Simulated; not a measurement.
## CsBiSe3 (model cell, started as cubic perovskite with Bi in the octahedra), mode at q = (0, -0.5, -0.5) of 58.6i cm⁻¹, pattern of space group no. 65: energy from the parent against largest atomic shift, fitted and tested on a withheld row

System: CsBiSe3 (model cell, started as cubic perovskite with Bi in the octahedra), mode at q = (0, -0.5, -0.5) of 58.6i cm⁻¹, pattern of space group no. 65, 2 Cs, 2 Bi and 6 Se in the cell. Cell as run: a = 5.646, b = 7.984, c = 7.984 Å, angles 90.0, 90.0, 90.0°, 10 atoms. From the study “CsBiSe3 (model cell, started as cubic perovskite with Bi in the octahedra): following an unstable mode”.

Method: DFT PBE, scalar-relativistic, plane waves, PAW; PAW set soft_1. Settings shared by all rows: cutoff 420 eV, Methfessel-Paxton occupations, smearing width 0.2 eV. Each path keeps the symmetry of its pattern, so a lower phase may lie along a pattern not tried. Spin-orbit coupling is left out, which can matter for the heavy elements here. The starting cell was built on a prototype and not taken from a measurement, so the phase need not exist.

Computed values, one withheld:

| largest atomic shift (Å) | energy from the parent (meV/atom) |
| --- | --- |
| 0 | 0.00 |
| 0.04 | -0.17 |
| 0.08 | ? |
| 0.14 | -2.02 |
| 0.22 | -4.69 |
| 0.32 | -8.43 |
| 0.45 | -12.06 |
| 0.6 | -13.02 |

Q: Choose a law, fit it, and give the withheld energy from the parent (largest atomic shift = 0.08 Å).

**Law.** Measured from the parent, where it is zero, the energy is expanded in even powers of the amplitude, as for a mode whose two signs are alike. In symbols, E = c2 u² + c4 u⁴ + c6 u⁶, with energy from the parent in meV/atom.

**Fit.** Least squares on 6 rows gives c2 = -111.421, c4 = 316.281 and c6 = -297.874.

| largest atomic shift (Å) | computed | fit | computed − fit |
| --- | --- | --- | --- |
| 0.04 | -0.17 | -0.177 | 0.007 |
| 0.14 | -2.02 | -2.065 | 0.045 |
| 0.22 | -4.69 | -4.686 | -0.004 |
| 0.32 | -8.43 | -8.413 | -0.017 |
| 0.45 | -12.06 | -12.067 | 0.007 |
| 0.6 | -13.02 | -13.019 | -0.001 |

The quadratic term is negative, so the parent is unstable along this mode; the fit's minimum lies at u = 0.574 Å, 13 meV/atom down.

**Prediction.** At largest atomic shift = 0.08 Å the law predicts -0.700 meV/atom. The computed value is -0.67 meV/atom, 0.030 above the prediction. The row lies between fitted rows, so this is an interpolation. The miss is 1.5 times the rms residual of the fit, 0.020.

Wall times in the study that this comes from, which may hold more runs than are used here (PBE, CsBiSe3, cutoff 420 eV), all on 4 threads of Arm Neoverse V1, shared host:

| run | atoms | k-mesh | q-mesh | runs | wall time |
| --- | --- | --- | --- | --- | --- |
| SCF | 5 | 4×4×4 | – | 1 | 1.5 s |
| cell relaxation | 5 | 8×8×8 | – | 1 | 25 s |
| cell relaxation | 5 | 6×6×6 | – | 3 | 8.6 to 12 s each |
| DFPT phonons | 5 | 6×6×6 | – | 1 | 75 s |
| DFPT phonons | 5 | 6×6×6 | 2×2×2 | 1 | 6.1 min |
| SCF | 10 | 6×6×6 | – | 17 | 20 to 77 s each |
| cell relaxation | 10 | 6×6×6 | – | 1 | 12 min |
| cell relaxation | 10 | 6×8×4 | – | 1 | 3.4 min |
| DFPT phonons | 10 | 6×8×4 | – | 1 | 24 min |

[Hosts, paths, dates, database ids (printed as entryN), source tags and the programs' standing remarks are cut or masked in the printed files.]
